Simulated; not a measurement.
## Twisted Zr2CO2 MXene alternating trilayer, 21.79° (105 atoms): a reference run and its variants

The cell holds 105 atoms: 21 C, 42 Zr and 42 O. Cell: a = 8.757 Å, b = 8.757 Å, c = 33.590 Å, α = 90.0°, β = 90.0°, γ = 120.0°. It derives from Zr2CO2 (Zr2CO2 MXene). Zr2CO2 MXene (a = 3.31 Å) under Zr2CO2 MXene (a = 3.31 Å), alternating trilayer, commensurate cell of 7 unit cells a layer, twist 21.79 deg; facing planes 2.9, 2.89 Å apart; 14 Å of vacuum; layers as built, displaced by a Gaussian of 0.01 Å. Regions: layer 1, 35 atoms (7 C, 14 Zr and 14 O); layer 2, 35 atoms (7 C, 14 Zr and 14 O); layer 3, 35 atoms (7 C, 14 Zr and 14 O). Vacuum lies along c.

Geometry: as in the input.

Reference run: Kohn-Sham DFT, PBE+D3(BJ), PAW (set soft_2), plane waves, cutoff 420 eV, Γ point, fermi-dirac smearing of 0.05 eV.

| Property | Result |
| --- | --- |
| r.m.s. force component | 0.2491 eV/Å |
| gap (highest filled to lowest empty level) | 1.518 eV |
| SCF cycles | 11 |
| time | 62 s on 4 threads of Arm Neoverse V2, shared host |

Variants, in no order:
A. k-mesh 2×2×1
B. dispersion D4
C. isolated slab (cell lengthened by the program)

**Question.** Rank the variants by how far their forces lie from the reference's, least first.

C, B, A.

```csv
variant,"Δ force, r.m.s. (meV/Å)",share of r.m.s. force (%)
C. isolated slab (cell lengthened by the program),0.771,0.309
B. dispersion D4,23.5,9.44
A. k-mesh 2×2×1,76.7,30.8
```

[Logs are printed without paths, hosts, clocks, repeated set-up lines and the standing remarks that a program may print on its own settings, such as how far it seeks lower states.]

[Hosts, paths, dates, database ids (printed as entryN), source tags and the programs' standing remarks are cut or masked in the printed files.]
